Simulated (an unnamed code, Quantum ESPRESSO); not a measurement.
# honeycomb BAs, layer by layer, part 6 of 7

Wanted: polarisability and band edges of honeycomb BAs, layer by layer.

Quantum ESPRESSO 7.5; plane-wave DFT, PBE, GBRV ultrasoft pseudopotentials; geometry by the unnamed code with PAW datasets.

So far. Step 13 (Potential by pp.x, 2 layers): The slope in the vacuum is 0.100 eV/Å for an applied 0.10 V/Å, as it should be. Step 14 (Bands along a path, 2 layers: no field): Along this path the valence top lies near K and the conduction bottom near K.

**16. Relaxation with the unnamed code, 3 layers**

Level of this step: plane-wave DFT, PBE-D3(BJ), unnamed-code PAW (unnamed code).

System of this step: honeycomb BAs, 3 layers, AA' stacking. The cell holds 6 atoms: 3 As and 3 B. Its edges and angles: a = 3.390 Å, b = 3.390 Å, c = 23.600 Å, α = 90.0°, β = 90.0°, γ = 120.0°. It derives from BAs. Vacuum lies along c.

input.yaml

```yaml
crystal:
  lattice:
    - [3.39, 0.0, 0.0]
    - [-1.695, 2.9358261188, 0.0]
    - [0.0, 0.0, 23.6]
  atoms:
    - { symbol: As, position: [0.6666666667, 0.3333333333, 0.3601694915] }
    - { symbol: B, position: [0.3333333333, 0.6666666667, 0.3601694915] }
    - { symbol: As, position: [0.3333333333, 0.6666666667, 0.5] }
    - { symbol: B, position: [0.6666666667, 0.3333333333, 0.5] }
    - { symbol: As, position: [0.6666666667, 0.3333333333, 0.6398305085] }
    - { symbol: B, position: [0.3333333333, 0.6666666667, 0.6398305085] }
kpoints:
  mp_grid: { grid: [12, 12, 1] }
hamiltonian:
  xc: pbe
  dispersion: d3bj
scf:
  occupations: { method: fermi_dirac, width: 0.05 }
  convergence: { dr2_threshold: 1.0e-08 }
efield:
  axis: 3
  dipole_correction: true
  ramp_position: 0.97
  ramp_width: 0.04
relax:
  f_tol: 0.01
  cell: { fix: [c, alpha, beta] }
output:
  write_potential: true
  write_density: true
  volumetric_format: npy
```

Command:

```bash
> dft run input.yaml --threads 4 --pin off --max-ram 8192MiB --backend cpu --events-out ev --progress --plain --runs-dir out
```

Numbers of over 12 decimals in the logs are rounded to 6 here.

The log of the run:

```text
[...]
Crystal: 6 atoms, lattice volume = 234.878 Å³
Basis set: ecut = 420 eV, 4627 PW (Γ), exchange–correlation on 48×48×320 points (8 copies of the dense FFT grid, shifted against one another)
Bands: 33, of which v1, the nominal top of the filled ones, is band 27 counted from 1 (26 counted from 0)
Symmetry: 6 space group operations
k-points: 19 of 144 (time reversal used)
[...]
SCF iter   1: F=—  HF=-15034.900448 eV  |F-HF|=—  |Δ(HF+E_count)|=         —  Δρ=1.76e-3  dr2=1.03e-2  ethr=1.77e-3  p=-0.000 e·Å  D=-2.73e-4 V/Å  ΔV_dip=0.01 eV  dr2_dipole=1.86e-6  V_vac-E_F(+/−)=4.54/4.53 eV  ⟨swp⟩=8.1  Hψ=2912  notcnv=0
[...]
SCF iter   7: F=-15034.901518 eV  HF=-15034.901518 eV  |F-HF|=1.46e-8  |Δ(HF+E_count)|=   1.09e-7  Δρ=1.17e-6  dr2=4.37e-9  ethr=1.85e-11  p=0.000 e·Å  D=4.65e-7 V/Å  ΔV_dip=-0.00 eV  dr2_dipole=1.08e-13  V_vac-E_F(+/−)=4.64/4.64 eV  ⟨swp⟩=9.0  Hψ=4101  notcnv=0
SCF 1 converged in 7 iterations: F = -15034.901518 eV  dr2 = 4.37e-9
[...]
relax step   1: F+E_penalty+E_count = -15034.90151820 eV  Δ(F+E_penalty+E_count) = +0.000e0 eV  max|allowed force component| = 2.347e-1 eV/Å  Δτ_max = 0.0000 Å  P = -0.218 GPa  Ω = 234.878 Å³  fix = [c, alpha, beta]  reactions: c +1.252 GPa  (7 SCF iters, accepted)
Crystal: 6 atoms, lattice volume = 233.511 Å³
Basis set: ecut = 420 eV, 4567 PW (Γ), exchange–correlation on 48×48×320 points (8 copies of the dense FFT grid, shifted against one another)
[...]
SCF iter   8: F=-15035.003139 eV  HF=-15035.003139 eV  |F-HF|=2.53e-8  |Δ(HF+E_count)|=   1.34e-7  Δρ=1.71e-6  dr2=5.35e-9  ethr=1.85e-11  p=0.000 e·Å  D=1.83e-7 V/Å  ΔV_dip=-0.00 eV  dr2_dipole=5.27e-13  V_vac-E_F(+/−)=4.71/4.71 eV  ⟨swp⟩=8.6  Hψ=3754  notcnv=0
SCF 2 converged in 8 iterations: F = -15035.003139 eV  dr2 = 5.35e-9
[...]
relax step   2: F+E_penalty+E_count = -15035.00313941 eV  Δ(F+E_penalty+E_count) = -1.016e-1 eV  max|allowed force component| = 1.398e-1 eV/Å  Δτ_max = 0.1948 Å  P = -0.032 GPa  Ω = 233.511 Å³  energy of the carried Pulay correction = +3.040e-4 eV  fix = [c, alpha, beta]  reactions: c +0.995 GPa  (8 SCF iters, accepted)
Crystal: 6 atoms, lattice volume = 231.886 Å³
[...]
SCF iter  10: F=-15035.065868 eV  HF=-15035.065868 eV  |F-HF|=8.11e-10  |Δ(HF+E_count)|=   1.49e-8  Δρ=9.96e-7  dr2=2.70e-9  ethr=1.85e-11  p=0.000 e·Å  D=1.82e-6 V/Å  ΔV_dip=-0.00 eV  dr2_dipole=1.62e-11  V_vac-E_F(+/−)=4.62/4.62 eV  ⟨swp⟩=8.4  Hψ=3740  notcnv=0
SCF 3 converged in 10 iterations: F = -15035.065868 eV  dr2 = 2.70e-9
[...]
relax step   3: F+E_penalty+E_count = -15035.06586838 eV  Δ(F+E_penalty+E_count) = -6.273e-2 eV  max|allowed force component| = 6.802e-2 eV/Å  Δτ_max = 0.1939 Å  P = +0.281 GPa  Ω = 231.886 Å³  energy of the carried Pulay correction = +6.680e-4 eV  fix = [c, alpha, beta]  reactions: c +0.586 GPa  (10 SCF iters, accepted)
[...]
relax step   4: F+E_penalty+E_count = -15035.09587125 eV  Δ(F+E_penalty+E_count) = -3.000e-2 eV  max|allowed force component| = 4.846e-2 eV/Å  Δτ_max = 0.1912 Å  P = -0.009 GPa  Ω = 232.438 Å³  energy of the carried Pulay correction = +5.442e-4 eV  fix = [c, alpha, beta]  reactions: c +0.230 GPa  (10 SCF iters, accepted)
[...]
relax step   5: F+E_penalty+E_count = -15035.10274729 eV  Δ(F+E_penalty+E_count) = -6.876e-3 eV  max|allowed force component| = 2.095e-2 eV/Å  Δτ_max = 0.1323 Å  P = +0.032 GPa  Ω = 232.097 Å³  energy of the carried Pulay correction = +6.206e-4 eV  fix = [c, alpha, beta]  reactions: c +0.019 GPa  (10 SCF iters, accepted)
[...]
relax step   6: F+E_penalty+E_count = -15035.10313963 eV  Δ(F+E_penalty+E_count) = -3.923e-4 eV  max|allowed force component| = 6.550e-3 eV/Å  Δτ_max = 0.0282 Å  P = -0.018 GPa  Ω = 232.238 Å³  energy of the carried Pulay correction = +5.888e-4 eV  fix = [c, alpha, beta]  reactions: c -0.009 GPa  (8 SCF iters, accepted)
[...]
SCF iter   3: F=-15035.102566 eV  HF=-15035.102566 eV  |F-HF|=9.26e-10  |Δ(HF+E_count)|=   7.54e-8  Δρ=2.34e-6  dr2=8.68e-9  ethr=1.85e-11  p=-0.000 e·Å  D=-1.25e-5 V/Å  ΔV_dip=0.00 eV  dr2_dipole=7.17e-10  V_vac-E_F(+/−)=4.57/4.57 eV  ⟨swp⟩=12.1  Hψ=4165  notcnv=0
SCF 7 converged in 3 iterations: F = -15035.102566 eV  dr2 = 8.68e-9
relax step   7: F+E_penalty+E_count = -15035.10256596 eV  Δ(F+E_penalty+E_count) = +5.737e-4 eV  max|allowed force component| = 6.534e-3 eV/Å  Δτ_max = 0.0000 Å  P = -0.021 GPa  Ω = 232.238 Å³  fix = [c, alpha, beta]  reactions: c -0.010 GPa  stress off target by 2.60e-2 GPa on what of the cell is left free  SCF on the basis re-selected at this cell (its energy is not comparable with the rows above)  (3 SCF iters)
[...]
SCF converged after 3 iterations
Free energy (F): -15035.102566 eV
[...]
Internal energy: -15035.102501 eV  (E = F + TS)
E sigma→0 (E₀):  -15035.102533 eV
Entropy (-TS):   -0.000065 eV (-0.011 meV/atom)
Fermi energy:    0.962056 eV
Dipole field:    D = 0.000021 V/Å  (p = 0.000027 e·Å, saw-weighted, corrected)
Work function:   Φ+ = 4.5718 eV   Φ− = 4.5723 eV
[...]
--- Forces (eV/Å), atoms counted from 1 ---
  atom   1  As    -0.00000000    -0.00000000     0.00653054
  atom   2  B      0.00000000     0.00000000    -0.00517559
  atom   3  As     0.00000000     0.00000000    -0.00104026
  atom   4  B      0.00000000    -0.00000000    -0.00046697
  atom   5  As     0.00000000    -0.00000000    -0.00548590
  atom   6  B      0.00000000     0.00000000     0.00561636
  max |Σ_I F_I| component: 2.18e-5 eV/Å
--- Stress (GPa, compression-positive) ---
       -0.025995       0.000000       0.000000
        0.000000      -0.025995       0.000000
        0.000000       0.000000      -0.010410
  P = ⅓ Tr σ = -0.0208 GPa (-0.208 kbar)
--- Band table (eV; the first three rows and the last of 19) ---
  k-point 0: bands = [... 23 lower, -0.9166, -0.9166, -0.8960, -0.8960, 4.2260, 4.3486, 4.4568, 4.6341, ... 2 higher]
  k-point 1: bands = [... 23 lower, -1.5232, -1.1677, -1.1292, -1.1072, 4.3430, 4.5167, 4.5949, 4.7179, ... 2 higher]
  k-point 2: bands = [... 23 lower, -2.2675, -1.6627, -1.6216, -1.5971, 4.2188, 4.3170, 4.3911, 4.7216, ... 2 higher]
  k-point 18: bands = [... 23 lower, -5.3733, 0.3178, 0.3305, 0.5929, 1.3169, 1.6085, 1.6487, 6.0559, ... 2 higher]
--- Relaxed structure (6 steps of the walk, 6 accepted, 1 SCFs on fresh bases) ---
[...]
cell:  # Å, volume = 232.2383 Å³
    - [3.370898, 0, 0]
    - [-1.685449, 2.919283, 0]
    - [0, 0, 23.6]
  atoms:
    - { symbol: As, position: [0.666667, 0.333333, 0.330485] }
    - { symbol: B, position: [0.333333, 0.666667, 0.330422] }
    - { symbol: As, position: [0.333333, 0.666667, 0.500062] }
    - { symbol: B, position: [0.666667, 0.333333, 0.500061] }
    - { symbol: As, position: [0.666667, 0.333333, 0.669453] }
    - { symbol: B, position: [0.333333, 0.666667, 0.669517] }
```

The job ended after 22 s (4 threads of Arm Neoverse V1, shared host; peak memory 0.56 GiB; 85 s of CPU time).

Step by step:

| step | energy less that of the first step (eV) | largest force component (eV/Å) | pressure (GPa) | volume (Å³) |
| --- | --- | --- | --- | --- |
| 1 | 0.0000 | 0.2347 | -0.22 | 234.88 |
| 2 | -0.1016 | 0.1398 | -0.03 | 233.51 |
| 3 | -0.1643 | 0.0680 | 0.28 | 231.89 |
| 4 | -0.1944 | 0.0485 | -0.01 | 232.44 |
| 5 | -0.2012 | 0.0209 | 0.03 | 232.10 |
| 6 | -0.2016 | 0.0066 | -0.02 | 232.24 |
| 7* | -0.2010 | 0.0065 | -0.02 | 232.24 |

Relaxation steps marked * repeat the geometry before them on a plane-wave basis chosen anew for their cell, so energy and pressure can jump there.

| cell as run | before | after | change |
| --- | --- | --- | --- |
| a (Å) | 3.390 | 3.371 | -0.6 % |
| b (Å) | 3.390 | 3.371 | -0.6 % |

The atoms that moved most (Å, along periodic axes as changes of fractional coordinates times the final cell, across vacuum about the mean position):

| atom | dx | dy | dz | length |
| --- | --- | --- | --- | --- |
| B2 | 0.000 | 0.000 | -0.702 | 0.702 |
| B6 | 0.000 | 0.000 | 0.701 | 0.701 |
| As1 | 0.000 | 0.000 | -0.701 | 0.701 |
| As5 | 0.000 | 0.000 | 0.699 | 0.699 |

Final coordinates:

```xyz
6
Lattice="3.3709 0.0000 0.0000 -1.6854 2.9193 0.0000 0.0000 0.0000 23.6000" Properties=species:S:1:pos:R:3
As    1.6854    0.9731    7.7994
B     0.0000    1.9462    7.7980
As    0.0000    1.9462   11.8015
B     1.6854    0.9731   11.8014
As    1.6854    0.9731   15.7991
B     0.0000    1.9462   15.8006
```

Numbers from this step:

* free energy: -15035.1026 eV
* Fermi energy: 0.9621 eV
* gap by band count: 0.7240 eV
* dipole along the normal: 2.68e-5 e·Å
* vacuum level at the upper face over a Fermi level inside the gap: 4.572 eV
* vacuum level at the lower face over a Fermi level inside the gap: 4.572 eV

**17. SCF with pw.x, 3 layers: no field**

Level of this step: plane-wave DFT, PBE, GBRV ultrasoft pseudopotentials (Quantum ESPRESSO 7.5).

n3.f0.in

```
&control
  prefix = 'n3.f0'
  outdir = './out'
  pseudo_dir = './pseudo'
  calculation = 'scf'
  tprnfor = .true.
  tefield = .true.
  dipfield = .true.
/
&system
  ibrav = 0
  nat = 6
  ntyp = 2
  ecutwfc = 40
  ecutrho = 200
  occupations = 'smearing'
  smearing = 'fd'
  degauss = 0.004
  edir = 3
  emaxpos = 0.97
  eopreg = 0.04
  eamp = 0.0
  nbnd = 16
/
&electrons
  conv_thr = 1e-09
  mixing_beta = 0.4
  electron_maxstep = 120
  mixing_mode = 'plain'
/
ATOMIC_SPECIES
  As  74.9216  as_pbe_v1.uspp.F.UPF
  B   10.8100  b_pbe_v1.4.uspp.F.UPF
CELL_PARAMETERS angstrom
  3.37089812299699 0.00000000000000 0.00000000000000
  -1.68544906149850 2.91928340808468 -0.00000000000000
  0.00000000000000 -0.00000000000000 23.60000000000000
ATOMIC_POSITIONS crystal
  As  0.666666666667 0.333333333333 0.330484998438
  B   0.333333333333 0.666666666667 0.330422168787
  As  0.333333333333 0.666666666667 0.500062158643
  B   0.666666666667 0.333333333333 0.500060981702
  As  0.666666666667 0.333333333333 0.669452817996
  B   0.333333333333 0.666666666667 0.669516874435
K_POINTS automatic
  12 12 1 0 0 0
```

Command:

```bash
> OMP_NUM_THREADS=1 mpirun -n 4 pw.x -nk 4 -in n3.f0.in > n3.f0.out
```

The log of the run:

```text
[banner, memory and clock lines left out]
Program PWSCF v.7.5 starts
[...]
number of electrons       =        24.00
     number of Kohn-Sham states=           16
     kinetic-energy cutoff     =      40.0000  Ry
     charge density cutoff     =     200.0000  Ry
[...]
number of k points=    74  Fermi-Dirac smearing, width (Ry)=  0.0040
[...]
Dense  grid:    74979 G-vectors     FFT dimensions: (  30,  30, 216)
[...]
negative rho (up, down):  8.302E-05 0.000E+00
[...]
Starting wfcs are   24 randomized atomic wfcs
[...]
negative rho (up, down):  1.079E-04 0.000E+00
[...]
estimated scf accuracy    <       0.47320099 Ry
[...]
negative rho (up, down):  1.364E-04 0.000E+00
[...]
estimated scf accuracy    <       0.04576728 Ry
[...]
negative rho (up, down):  1.795E-04 0.000E+00
[...]
estimated scf accuracy    <       0.01291925 Ry
[...]
negative rho (up, down):  1.862E-04 0.000E+00
[...]
estimated scf accuracy    <       0.00045007 Ry
[...]
negative rho (up, down):  1.936E-04 0.000E+00
[...]
estimated scf accuracy    <       0.00015145 Ry
[...]
negative rho (up, down):  1.975E-04 0.000E+00
[...]
estimated scf accuracy    <       0.00003309 Ry
[...]
negative rho (up, down):  1.997E-04 0.000E+00
[...]
estimated scf accuracy    <       0.00000070 Ry
[...]
negative rho (up, down):  2.008E-04 0.000E+00
[...]
estimated scf accuracy    <       0.00000261 Ry
[...]
negative rho (up, down):  2.016E-04 0.000E+00
[...]
estimated scf accuracy    <       0.00000022 Ry
[...]
negative rho (up, down):  2.021E-04 0.000E+00
[...]
estimated scf accuracy    <          6.1E-09 Ry
[...]
negative rho (up, down):  2.025E-04 0.000E+00
[...]
Total length         42.8136 bohr
[...]
estimated scf accuracy    <          5.7E-09 Ry
[...]
negative rho (up, down):  2.029E-04 0.000E+00
[...]
Computed dipole along edir(3) :
        Dipole               -0.0000 Ry au,         -0.0000 Debye
        Dipole field         -0.0000 Ry au,
        Potential amp.        0.0000 Ry
        Total length         42.8136 bohr
[...]
the Fermi energy is     0.0967 ev
!    total energy              =    -139.82401076 Ry
     estimated scf accuracy    <          6.4E-10 Ry
     smearing contrib. (-TS)   =      -0.00000993 Ry
     internal energy E=F+TS    =    -139.82400083 Ry
[...]
one-electron contribution =    -404.99373997 Ry
     hartree contribution      =     208.50238358 Ry
     xc contribution           =    -103.50033352 Ry
     ewald contribution        =     160.16768908 Ry
     electric field correction =       0.00000000 Ry
     convergence has been achieved in  12 iterations
     negative rho (up, down):  2.029E-04 0.000E+00
[...]
Total force =     0.005382     Total SCF correction =     0.000004
[...]
```

Numbers from this step:

* free energy: -1902.4026 eV
* energy at zero smearing: -1902.4025 eV
* Fermi energy: 0.0967 eV
* dipole along the normal: 0 e·Å
* valence top, on the run's zero: -0.2680 eV
* conduction bottom, on the run's zero: 0.4496 eV
* gap by band count: 0.7176 eV

**18. Potential by pp.x, 3 layers**

n3.f0.pot.in

```
&inputpp
  prefix = 'n3.f0'
  outdir = './out'
  filplot = 'n3.f0.pot.dat'
  plot_num = 11
/
```

Command:

```bash
> OMP_NUM_THREADS=1 mpirun -n 4 pp.x -in n3.f0.pot.in > n3.f0.pot.out
```

Read from the output:

| Quantity | Value |
| --- | --- |
| slope of the potential above | 4.77e-4 eV/Å |
| upper vacuum line continued to the top atoms, over the valence top | 4.930 eV |
| slope of the potential below | -2.79e-4 eV/Å |
| lower vacuum line continued to the bottom atoms, over the valence top | 4.931 eV |
| vacuum level at the upper face over the valence top of the mesh | 4.933 eV |
| vacuum level at the lower face over the valence top of the mesh | 4.933 eV |

**19. Self-consistent run, 3 layers: field 0.1 V/Å**

n3.f1.in, as its differences from the input of step 17:

```diff
@@ -1,3 +1,3 @@
 &control
-  prefix = 'n3.f0'
+  prefix = 'n3.f1'
   outdir = './out'
@@ -21,3 +21,3 @@
   eopreg = 0.04
-  eamp = 0.0
+  eamp = 0.00194469
   nbnd = 16
@@ -29,2 +29,3 @@
   mixing_mode = 'plain'
+  startingpot = 'file'
 /
```

Command:

```bash
> cp -r out/n3.f0.save out/n3.f1.save
> OMP_NUM_THREADS=1 mpirun -n 4 pw.x -nk 4 -in n3.f1.in > n3.f1.out
```

The log of the run:

```text
[banner, memory and clock lines left out]
Program PWSCF v.7.5 starts
[...]
number of electrons       =        24.00
     number of Kohn-Sham states=           16
     kinetic-energy cutoff     =      40.0000  Ry
     charge density cutoff     =     200.0000  Ry
[...]
number of k points=    74  Fermi-Dirac smearing, width (Ry)=  0.0040
[...]
Dense  grid:    74979 G-vectors     FFT dimensions: (  30,  30, 216)
[...]
The initial density is read from file :
[...]
negative rho (up, down):  2.029E-04 0.000E+00
[...]
Starting wfcs are   24 randomized atomic wfcs
[...]
negative rho (up, down):  2.026E-04 0.000E+00
[...]
estimated scf accuracy    <       0.00549453 Ry
[...]
negative rho (up, down):  2.026E-04 0.000E+00
[...]
estimated scf accuracy    <       0.01124375 Ry
[...]
negative rho (up, down):  2.027E-04 0.000E+00
[...]
estimated scf accuracy    <       0.00002332 Ry
[...]
negative rho (up, down):  2.027E-04 0.000E+00
[...]
estimated scf accuracy    <       0.00000109 Ry
[...]
negative rho (up, down):  2.028E-04 0.000E+00
[...]
estimated scf accuracy    <       0.00000033 Ry
[...]
negative rho (up, down):  2.028E-04 0.000E+00
[...]
estimated scf accuracy    <       0.00000003 Ry
[...]
negative rho (up, down):  2.028E-04 0.000E+00
[...]
estimated scf accuracy    <       0.00000001 Ry
[...]
negative rho (up, down):  2.029E-04 0.000E+00
[...]
estimated scf accuracy    <          1.5E-09 Ry
[...]
negative rho (up, down):  2.029E-04 0.000E+00
[...]
Computed dipole along edir(3) :
        Dipole                0.0952 Ry au,          0.2421 Debye
        Dipole field          0.0008 Ry au,
        E field amplitude [Ha a.u.]:  1.9447E-03
        Potential amp.        0.1011 Ry
        Total length         42.8136 bohr
[...]
the Fermi energy is     0.1110 ev
!    total energy              =    -139.82419559 Ry
     estimated scf accuracy    <          7.6E-10 Ry
     smearing contrib. (-TS)   =      -0.00001134 Ry
     internal energy E=F+TS    =    -139.82418425 Ry
[...]
one-electron contribution =    -404.99318208 Ry
     hartree contribution      =     208.50187461 Ry
     xc contribution           =    -103.50026816 Ry
     ewald contribution        =     160.16768908 Ry
     electric field correction =      -0.00029770 Ry
     convergence has been achieved in   9 iterations
     negative rho (up, down):  2.029E-04 0.000E+00
[...]
Total force =     0.005384     Total SCF correction =     0.000078
[...]
```

Numbers from this step:

| Quantity | Value |
| --- | --- |
| free energy | -1902.4051 eV |
| energy at zero smearing | -1902.4050 eV |
| Fermi energy | 0.111 eV |
| dipole along the normal | 0.05040 e·Å |
| valence top, on the run's zero | -0.2386 eV |
| conduction bottom, on the run's zero | 0.4500 eV |
| gap by band count | 0.6885 eV |

**20. Electrostatic potential, 3 layers**

n3.f1.pot.in

```
&inputpp
  prefix = 'n3.f1'
  outdir = './out'
  filplot = 'n3.f1.pot.dat'
  plot_num = 11
/
```

Command:

```bash
> OMP_NUM_THREADS=1 mpirun -n 4 pp.x -in n3.f1.pot.in > n3.f1.pot.out
```

This step gave:

| Quantity | Value |
| --- | --- |
| slope of the potential above | 0.1005 eV/Å |
| upper vacuum line continued to the top atoms, over the valence top | 4.852 eV |
| slope of the potential below | 0.09971 eV/Å |
| lower vacuum line continued to the bottom atoms, over the valence top | 4.980 eV |

The slope in the vacuum is 0.100 eV/Å for an applied 0.10 V/Å, as it should be.

[end of part 6 of 7]

[Logs are printed without paths, hosts, clocks, repeated set-up lines and the standing remarks that a program may print on its own settings, such as how far it seeks lower states.]

[Hosts, paths, dates, database ids (printed as entryN), source tags and the programs' standing remarks are cut or masked in the printed files.]

[Maps of the electrostatic potential energy from the unnamed code leave out the sawtooth potential of an applied field or a dipole correction, so their vacuum need not be flat; planar profiles and work functions include it.]
